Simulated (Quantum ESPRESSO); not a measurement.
# N K ELNES/XANES of InCo3N (Pm-3m) from DFT, part 2 of 3

What does one-electron theory with a core hole give for the N K edge of InCo3N (Pm-3m)?

Quantum ESPRESSO 7.5; X-ray absorption near-edge structure, plane-wave PAW PBEsol, one-electron final states by a Lanczos continued fraction.

So far. Step 2 (Ground state of the crystal): The mesh shows no gap, so the system is treated as a metal and the core electron is put at the Fermi level (neutral cell). Step 3 (Spectrum without a core hole, N atom 5): Main maxima below 24 eV (height): 2.8 eV (2.10), 5.4 eV (0.85), 7.6 eV (1.68), 14.8 eV (1.57), 19.9 eV (0.67) and 22.6 eV (0.72).

## 6. The atom with a core hole

Level of this step: all-electron atom with a core hole and its PAW potential, PBEsol, scalar-relativistic (Quantum ESPRESSO).

The final state has one core electron fewer, so a PAW data set is made for an atom with that hole.

N.pbesol-n-kjpaw-1sch.ld1.in reads:

```
&input
   title='N', zed=7., rel=1, iswitch=3, dft='PBESOL',
   config='1s1 2s2 2p4'
/
&inputp
   file_pseudopw='N.pbesol-n-kjpaw-1sch.UPF', author='',
   lpaw=.true.,
   pseudotype=3,
   lloc=-1,
   rcloc=1.2,
   which_augfun='PSQ',
   rmatch_augfun_nc=.true.,
   nlcc=.true.,
   new_core_ps=.true.,
   rcore=0.7,
   tm=.true.,
   zval=6,
   lgipaw_reconstruction=.true., use_paw_as_gipaw=.true.
/
4
2S  1  0  2.00  0.00  1.00  1.30  0.0
2S  1  0  0.00  2.00  1.00  1.30  0.0
2P  2  1  4.00  0.00  0.90  1.35  0.0
2P  2  1  0.00  0.05  0.90  1.35  0.0
```

Launch:

```console
> ld1.x < N.pbesol-n-kjpaw-1sch.ld1.in > N.pbesol-n-kjpaw-1sch.ld1.out
```

Log:

```text
     [... banner and references ...]
PAW data will be used for GIPAW calculation
     --------------------------- All-electron run ----------------------------

     N
     scalar relativistic calculation

     atomic number is  7.00
     dft =PBESOL   lsd =0 sic =0 latt =0  beta=0.20 tr2=1.0E-14
     Exchange-correlation= PBESOL
                           (   1   4  10   8   0   0   0)
     mesh =1085 r(mesh) =  99.89202 a.u. xmin = -7.00 dx = 0.01250
     1 Ry =  13.60569312 eV, c = 137.03599908

     n l     nl                  e(Ry)          e(Ha)          e(eV)
     1 0     1S 1( 1.00)       -32.0297       -16.0148      -435.7861
     2 0     2S 1( 2.00)        -1.5392        -0.7696       -20.9421
     2 1     2P 1( 4.00)        -0.6977        -0.3489        -9.4928

     final scf error:  2.6E-15 reached in  33 iterations

     Etot =     -78.971841 Ry,     -39.485920 Ha,   -1074.466628 eV

     Ekin =      78.641740 Ry,      39.320870 Ha,    1069.975378 eV
     Encl =    -191.623676 Ry,     -95.811838 Ha,   -2607.172935 eV
     Eh   =      44.072179 Ry,      22.036089 Ha,     599.632538 eV
     Exc  =     -10.062083 Ry,      -5.031041 Ha,    -136.901609 eV

     normalization and overlap integrals

     s(1S/1S) =  1.000000  <r> =   0.2207  <r2> =    0.0655  r(max) =   0.1447
     s(1S/2S) = -0.000185
     s(2S/2S) =  1.000000  <r> =   1.2197  <r2> =    1.8101  r(max) =   0.9315
     s(2P/2P) =  1.000000  <r> =   1.2536  <r2> =    2.0792  r(max) =   0.8221

     ------------------------ End of All-electron run ------------------------

     --------------------- Generating PAW atomic setup --------------------

      Generating local potential from pseudized AE potential:
      Matching radius rcloc =   1.2000

[...]
(   1   4  10   8   0   0   0)
     mesh =1085 r(mesh) =  99.89202 a.u. xmin = -7.00 dx = 0.01250
     1 Ry =  13.60569312 eV, c = 137.03599908

     n l     nl                  e(Ry)          e(Ha)          e(eV)
[...]
final scf error:  2.6E-15 reached in  33 iterations

     Etot =     -78.971841 Ry,     -39.485920 Ha,   -1074.466628 eV

     Ekin =      78.641740 Ry,      39.320870 Ha,    1069.975378 eV
     Encl =    -191.623676 Ry,     -95.811838 Ha,   -2607.172935 eV
     Eh   =      44.072179 Ry,      22.036089 Ha,     599.632538 eV
     Exc  =     -10.062083 Ry,      -5.031041 Ha,    -136.901609 eV

     normalization and overlap integrals

     s(1S/1S) =  1.000000  <r> =   0.2207  <r2> =    0.0655  r(max) =   0.1447
     s(1S/2S) = -0.000185
     s(2S/2S) =  1.000000  <r> =   1.2197  <r2> =    1.8101  r(max) =   0.9315
     s(2P/2P) =  1.000000  <r> =   1.2536  <r2> =    2.0792  r(max) =   0.8221

     ------------------------ End of All-electron run ------------------------

     ---------------------- Testing the pseudopotential ----------------------

     N
     scalar relativistic calculation

     atomic number is  7.00   valence charge is  6.00
     dft = SLA  PW   PSX  PSC   lsd =0 sic =0 latt =0  beta=0.20 tr2=1.0E-14
     mesh =1085 r(mesh) =  99.89202 xmin = -7.00 dx = 0.01250

     n l     nl             e AE (Ry)        e PS (Ry)    De AE-PS (Ry)
     1 0     2S   1( 2.00)       -1.53922       -1.53922        0.00001
     2 1     2P   1( 4.00)       -0.69771       -0.69771        0.00001

     eps = 6.9E-15  iter =  4

     Etot =     -78.971841 Ry,     -39.485920 Ha,   -1074.466628 eV
     Etotps =   -34.237160 Ry,     -17.118580 Ha,    -465.820289 eV

     Ekin =      31.556630 Ry,      15.778315 Ha,     429.349817 eV
     Encl =     -82.564610 Ry,     -41.282305 Ha,   -1123.348749 eV
     Ehrt =      26.832899 Ry,      13.416450 Ha,     365.080195 eV
     Ecxc =     -10.062078 Ry,      -5.031039 Ha,    -136.901552 eV
     (Ecc =      -0.154364 Ry,      -0.077182 Ha,      -2.100230 eV)

     ---------------------- End of pseudopotential test ----------------------
```

Run time: 0.89 s. Hardware: 1 MPI rank of Intel Xeon 6975P-C (Granite Rapids), shared host; peak memory 0.12 GiB.

Removing the core electron and adding it to the valence shell costs the free atom 401.5 eV.

## 7. Supercell with XCH, N atom 5

The holes are 5.4 Å apart. The excited electron is kept in the cell, where it fills the lowest empty states and screens the hole.

scf.in reads:

```
&control
   calculation='scf', prefix='x', pseudo_dir='../pp', outdir='tmp', tprnfor=.true.
/
&system
   ibrav=0, nat=10, ntyp=4, nbnd=65
   ecutwfc=46, ecutrho=410
   occupations='smearing', smearing='mv', degauss=0.015
   nspin=2
   starting_magnetization(2)=0.33
/
&electrons
   conv_thr=1.0e-07, electron_maxstep=120
   mixing_beta=0.3, mixing_mode='local-TF'
/
ATOMIC_SPECIES
In 1.0 In.pbesol-dn-kjpaw.UPF
Co 1.0 Co.pbesol-n-kjpaw.UPF
N0 1.0 N.pbesol-n-kjpaw-1sch.UPF
N 1.0 N.pbesol-n-kjpaw.UPF
CELL_PARAMETERS angstrom
  3.82710140 0.00000000 3.82710140
  0.00000000 3.82710140 3.82710140
  -3.82710140 0.00000000 3.82710140
ATOMIC_POSITIONS crystal
In   0.00000000 0.00000000 0.00000000
In   0.50000000 0.00000000 0.50000000
Co   0.00000000 0.50000000 0.00000000
Co   0.50000000 0.50000000 0.50000000
Co   0.50000000 0.00000000 0.00000000
Co   0.00000000 0.00000000 0.50000000
Co   0.00000000 0.50000000 0.50000000
Co   0.50000000 0.50000000 0.00000000
N0   0.25000000 0.50000000 0.75000000
N    0.75000000 0.50000000 0.25000000
K_POINTS automatic
7 7 7 0 0 0
```

Launch:

```console
> OMP_NUM_THREADS=1 mpirun --oversubscribe --bind-to none -np 4 pw.x -nk 4 -in scf.in > scf.out
```

Log:

```text
     [... banner and references ...]
[banner, memory and clock lines left out]
using ibrav=0 with symmetry is DISCOURAGED, use correct ibrav instead

     G-vector sticks info

     bravais-lattice index     =            0
     lattice parameter (alat)  =      10.2278  a.u.
     unit-cell volume          =     756.5480 (a.u.)^3
     number of atoms/cell      =           10
     number of atomic types    =            4
     number of electrons       =        91.00
     number of Kohn-Sham states=           65
     kinetic-energy cutoff     =      46.0000  Ry
     charge density cutoff     =     410.0000  Ry
     scf convergence threshold =      1.0E-07
     mixing beta               =       0.3000
     number of iterations used =            8  local-TF  mixing
     Exchange-correlation= SLA  PW   PSX  PSC
                           (   1   4  10   8   0   0   0)

     celldm(1)=  10.227838  celldm(2)=   0.000000  celldm(3)=   0.000000
     celldm(4)=   0.000000  celldm(5)=   0.000000  celldm(6)=   0.000000

     crystal axes: (cart. coord. in units of alat)
               a(1) = (   0.707107   0.000000   0.707107 )
               a(2) = (   0.000000   0.707107   0.707107 )
               a(3) = (  -0.707107   0.000000   0.707107 )

     reciprocal axes: (cart. coord. in units 2 pi/alat)
               b(1) = (  0.707107 -0.707107  0.707107 )
               b(2) = (  0.000000  1.414214 -0.000000 )
               b(3) = ( -0.707107 -0.707107  0.707107 )

     PseudoPot. #1 for In:     Pseudo is Projector augmented-wave + core cor, Zval = 13.0

[...]
15.4364  15.4364  15.4364  15.8062  16.8410  16.8843  16.8843  16.8843
    20.4751  20.4751  21.7914  21.7914  21.7914  22.9953  24.1999  25.3855
    25.3855

     [... bands of 39 further k-points ...]

     the Fermi energy is    14.9213 ev

!    total energy              =   -1831.00037075 Ry
     total all-electron energy =    -40411.658510 Ry
     estimated scf accuracy    <       0.00000002 Ry
     smearing contrib. (-TS)   =       0.00177017 Ry
     internal energy E=F+TS    =   -1831.00214092 Ry

     The total energy is F=E-TS. E is the sum of the following terms:
     one-electron contribution =     -39.97301682 Ry
     hartree contribution      =     138.91022118 Ry
     xc contribution           =    -298.98727118 Ry
     ewald contribution        =    -578.09343762 Ry
     one-center paw contrib.   =   -1052.85863648 Ry

     total magnetization       =     5.21 Bohr mag/cell
     absolute magnetization    =     5.85 Bohr mag/cell

     convergence has been achieved in  12 iterations

     Forces acting on atoms (cartesian axes, Ry/au):

     atom    1 type  1   force =    -0.00000000    0.00000000   -0.00000000
     atom    2 type  1   force =     0.00000000   -0.00000000    0.00000000
     atom    3 type  2   force =    -0.03220475    0.00000000   -0.00000000
[...]
atom    9 type  3   force =    -0.00000000   -0.00000000    0.00000000
     atom   10 type  4   force =    -0.00000000    0.00000000   -0.00000000

     Total force =     0.078885     Total SCF correction =     0.000691

     XML data file, charge density, pseudopotentials, collected wavefunctions

Note: The following floating-point exceptions are signalling: IEEE_DENORMAL
Note: The following floating-point exceptions are signalling: IEEE_DENORMAL
Note: The following floating-point exceptions are signalling: IEEE_DENORMAL
Note: The following floating-point exceptions are signalling: IEEE_DENORMAL
```

Elapsed: 64 s, on 4 MPI ranks; peak memory 0.31 GiB.

Energy with the hole: -549828.624 eV, cores included.

## 8. Spectrum with XCH, N atom 5

The Lanczos recursion gives the spectrum without computing empty bands; each polarisation needs a run of its own on the full k mesh. xe0 is set between filled and empty states, and states below it are cut, here at the Fermi level, which holds the excited electron. The file of filecore holds the core orbital, taken from the hole-free data set.

xspectra.in reads:

```
&input_xspectra
   calculation='xanes_dipole', edge='K'
   prefix='x', outdir='tmp', xiabs=3, xe0=14.9213
   xonly_plot=.false., x_save_file='xanes.sav'
   xniter=3000, xcheck_conv=20, xerror=0.005
   xcoordcrys=.false., xepsilon(1)=1, xepsilon(2)=0, xepsilon(3)=0
/
&plot
   xnepoint=413, xemin=-10, xemax=45, terminator=.true., cut_occ_states=.true.
   xgamma=0.4
/
&pseudos
   filecore='../N.wfc'
/
&cut_occ
   cut_desmooth=0.1, cut_stepl=0.05, cut_stepu=0.05, cut_ierror=1e-5
/
8 8 8 0 0 0
```

Launch:

```console
> OMP_NUM_THREADS=1 mpirun --oversubscribe --bind-to none -np 4 xspectra.x -nk 4 -in xspectra.in > xspectra.out
```

Log:

```text
     [... banner and references ...]
Reading input_file

     calculation: xanes_dipole

     xepsilon  [cartesian coordinates]:   1.000000   0.000000   0.000000

     xonly_plot: FALSE
        => complete calculation: Lanczos + spectrum plot

     filecore (core-wavefunction file): ../N.wfc

     main plot parameters:
        cut_occ_states: TRUE
        gamma_mode:  constant
        -> using xgamma [eV]:  0.40
        xemin [eV]: -10.00
        xemax [eV]:  45.00
        xnepoint:  413
        xe0 [eV]:  14.921300 (energy zero read in input file)

     WARNING: variable ef_r is obsolete

                      Reading SCF save directory: x.save

     tmp/x.save/

     Exchange-correlation= PBESOL
                           (   1   4  10   8   0   0   0)

     G-vector sticks info

                           Getting the Fermi energy

     From SCF save directory (spin polarized work):
        ehomo [eV]:   15.2771 (highest occupied level:max of up and down)
        elumo [eV]:   15.2906 (lowest occupied level:min of up and down)
        ef    [eV]:   15.2771

     -> ef (in eV) will be written in x_save_file

                           Energy zero of the spectrum

     -> ef will NOT be used as energy zero of the spectrum
       (because xe0 read in input file)

     G-vector sticks info

     bravais-lattice index     =            0
     lattice parameter (alat)  =      10.2278  a.u.
     unit-cell volume          =     756.5480 (a.u.)^3
     number of atoms/cell      =           10
     number of atomic types    =            4
     number of electrons       =        91.00
     number of Kohn-Sham states=           65
     kinetic-energy cutoff     =      46.0000  Ry
     charge density cutoff     =     410.0000  Ry
     Exchange-correlation= PBESOL
                           (   1   4  10   8   0   0   0)

     celldm(1)=  10.227838  celldm(2)=   0.000000  celldm(3)=   0.000000
     celldm(4)=   0.000000  celldm(5)=   0.000000  celldm(6)=   0.000000

     crystal axes: (cart. coord. in units of alat)
               a(1) = (   0.707107   0.000000   0.707107 )
               a(2) = (   0.000000   0.707107   0.707107 )
               a(3) = (  -0.707107   0.000000   0.707107 )

     reciprocal axes: (cart. coord. in units 2 pi/alat)
               b(1) = (  0.707107 -0.707107  0.707107 )
               b(2) = (  0.000000  1.414214 -0.000000 )
               b(3) = ( -0.707107 -0.707107  0.707107 )

     PseudoPot. #1 for In:     Pseudo is Projector augmented-wave + core cor, Zval = 13.0

     PseudoPot. #2 for Co:     Pseudo is Projector augmented-wave + core cor, Zval =  9.0

     ../pp/N.pbesol-n-kjpaw-1sch.UPF
     Pseudo is Projector augmented-wave + core cor, Zval =  6.0
     Shape of augmentation charge: PSQ
     Using radial grid of 1085 points,  4 beta functions with:
                l(1) =   0
                l(2) =   0
                l(3) =   1
                l(4) =   1
     Q(r) pseudized with 0 coefficients

     ../pp/N.pbesol-n-kjpaw.UPF
     Pseudo is Projector augmented-wave + core cor, Zval =  5.0
     Shape of augmentation charge: PSQ
     Using radial grid of 1085 points,  4 beta functions with:
                l(1) =   0
                l(2) =   0
                l(3) =   1
                l(4) =   1
     Q(r) pseudized with 0 coefficients

     atomic species   valence    mass     pseudopotential
     In               13.00     1.00000     In( 1.00)
     Co                9.00     1.00000     Co( 1.00)
     N0                6.00     1.00000     N ( 1.00)
     N                 5.00     1.00000     N ( 1.00)

     Starting magnetic structure
     atomic species   magnetization
     In              0.000
     Co              0.330
     N0              0.000
     N               0.000

     48 Sym. Ops., with inversion, found

   Cartesian axes

     site n.     atom                  positions (alat units)
         1        In     tau(   1) = (   0.0000000   0.0000000   0.0000000  )
[...]
8        Co     tau(   8) = (   0.3535534   0.3535534   0.7071068  )
         9        N0     tau(   9) = (  -0.3535534   0.3535534   1.0606602  )
        10        N      tau(  10) = (   0.3535534   0.3535534   1.0606602  )

     number of k points=   512  Marzari-Vanderbilt smearing, width (Ry)=  0.0150

     Number of k-points >= 100: set verbosity='high' to print them.

     Dense  grid:   106019 G-vectors     FFT dimensions: (  72,  72,  72)

     Smooth grid:    31879 G-vectors     FFT dimensions: (  48,  45,  48)

     The potential is recalculated from file :
     tmp/x.save/charge-density

     Starting wfcs are   80 atomic wfcs
     Checking if some PAW data can be deallocated...

               Reading core wavefunction file for the absorbing atom

     ../N.wfc successfully read

                              Attributing the PAW radii
                     for the absorbing atom [units: Bohr radius]

        PAW proj 1: r_paw(l= 0)= 1.95  (1.5*r_cut)
        PAW proj 2: r_paw(l= 0)= 1.95  (1.5*r_cut)
        PAW proj 3: r_paw(l= 1)= 2.03  (1.5*r_cut)
        PAW proj 4: r_paw(l= 1)= 2.03  (1.5*r_cut)

        NB: The calculation will not necessary use all these r_paw values.
            - For a edge in the electric-dipole approximation,
              only the r_paw(l=1) values are used.
            - For a K edge in the electric-quadrupole approximation,
              only the r_paw(l=2) values are used.

            - For a L2 or L3 edge in the electric-quadrupole approximation,

              all projectors (s, p and d) are used.

                          Starting XANES calculation
                     in the electric dipole approximation

     Method of calculation based on the Lanczos recursion algorithm
        - STEP 1: Construction of a kpoint-dependent Lanczos basis,
          in which the Hamiltonian is tridiagonal (each 'iter'
          corresponds to the calculation of one more Lanczos vector)
        - STEP 2: Calculation of the cross-section as a continued fraction
          averaged over the k-points.

     ... Begin STEP 1 ...

        Radial transition matrix element(s) used in the calculation of the
        initial vector of the Lanczos basis (|tilde{phi}_abs> normalized)
        | For PAW proj. (l=1) #1: radial matrix element =   0.183497983
        | For PAW proj. (l=1) #2: radial matrix element =   0.221519759

NB: the   256 k-point are not all listed below because npool=  4
        |-------------------------------------------------------------
        ! k-point #     1:  ( 0.0000,  0.0000,  0.0000),  0.0020,   1
        |-------------------------------------------------------------
 okvan= T
        |   Norm of the initial Lanczos vector: 0.14699484E+00
        |   Estimated error at iter     20:   1.00690496
        |   Estimated error at iter     40:   0.61972450
        |   Estimated error at iter     60:   0.40113372
        |   Estimated error at iter     80:   0.02270571
        !   => CONVERGED at iter    100 with error=  0.00219329
        |-------------------------------------------------------------
        ! k-point #     2:  (-0.0884, -0.0884,  0.0884),  0.0020,   1
        |-------------------------------------------------------------
 okvan= T
        |   Norm of the initial Lanczos vector: 0.14699780E+00
        |   Estimated error at iter     20:   1.00691298
[...]
!   => CONVERGED at iter    260 with error=  0.00339996
        |-------------------------------------------------------------
     [... 253 further k-points ...]
        ! k-point #   256:  (-0.3536,  0.3536,  0.8839),  0.0020,   1
        |-------------------------------------------------------------
 okvan= T
        |   Norm of the initial Lanczos vector: 0.14700411E+00
[...]
|   Estimated error at iter    300:   0.00687603
        |   Estimated error at iter    320:   0.00650846
        |   Estimated error at iter    340:   0.00874479
        !   => CONVERGED at iter    360 with error=  0.00389054

     Results of STEP 1 successfully written in x_save_file
     x_save_file name:
     ->  xanes.sav
     x_save_file version:  2

     ... End STEP 1 ...

     ... Begin STEP 2 ...

     The spectrum is calculated using the following parameters:
        xe0 [eV]:   14.9213
        the occupied states are elimintate from the spectrum
        xemin [eV]: -10.00
        xemax [eV]:  45.00
        xnepoint:  413
        constant broadening parameter [eV]:    0.400
        Core level energy [eV]:  -409.9
         (from electron binding energy of neutral atoms in X-ray data booklet)

     Cross-section successfully written in xanes.dat

     ... End STEP 2 ...

                                END JOB XSpectra

Note: The following floating-point exceptions are signalling: IEEE_DENORMAL
Note: The following floating-point exceptions are signalling: IEEE_DENORMAL
```

Elapsed: 5 min, on 4 MPI ranks; peak memory 0.19 GiB; 20 min of CPU time.

The N K spectrum, N atom 5, excited-electron core hole (neutral cell) (energy from the energy zero of the input (xe0, at the border of filled and empty states); intensity scaled to a mean of 1 over the first 20 eV; the points at xe0, where the cut of filled states can leave a spike, are interpolated):

```csv
E (eV),intensity
-2.0,0.11
-1.0,0.26
0.0,1.34
1.0,1.84
2.0,1.94
3.0,1.36
4.0,0.82
5.0,0.72
6.0,0.97
7.0,1.50
8.0,0.73
9.0,0.65
10.0,0.58
11.0,0.67
12.0,0.73
13.0,1.13
14.0,1.51
15.0,1.21
16.0,0.79
17.0,0.51
18.0,0.57
19.0,0.69
20.0,0.52
21.0,0.45
22.0,0.71
23.0,0.66
24.0,0.42
25.0,0.41
26.0,0.61
27.0,0.86
28.0,0.73
29.0,0.66
30.0,0.56
31.0,0.50
32.0,0.48
```

Main maxima below 24 eV (height): 0.5 eV (1.94), 2.1 eV (1.95), 7.0 eV (1.52), 14.2 eV (1.53), 18.8 eV (0.69) and 22.2 eV (0.74). 

The total-energy difference is 404.07 eV. One term is added: -7.82 eV, since the hole is spin-paired here and a spin-polarised one costs that much less in the free atom (computed apart). The photon energy is then 396.25 eV. The functional leaves an error in such absolute values: in the free atom PBEsol prices this hole 1.8 eV below PBE (computed apart), and PBE is itself good to a few eV.

(Continued in part 3 of 3.)

[Banner, clock and machine lines of the logs are left out without a mark of their own.]

[Logs are printed without paths, hosts, clocks, repeated set-up lines and the standing remarks that a program may print on its own settings, such as how far it seeks lower states.]

[Hosts, paths, dates, database ids (printed as entryN), source tags and the programs' standing remarks are cut or masked in the printed files.]

[Lists of maxima count a maximum above −3 eV only where it reaches 4 % of the highest in the window and stands out from its surroundings by 2 % of it (1.5 % where it reaches 55 %); shoulders and weaker maxima are passed over, and of the rest the first, up to two pre-edge ones and the few strongest are named.]
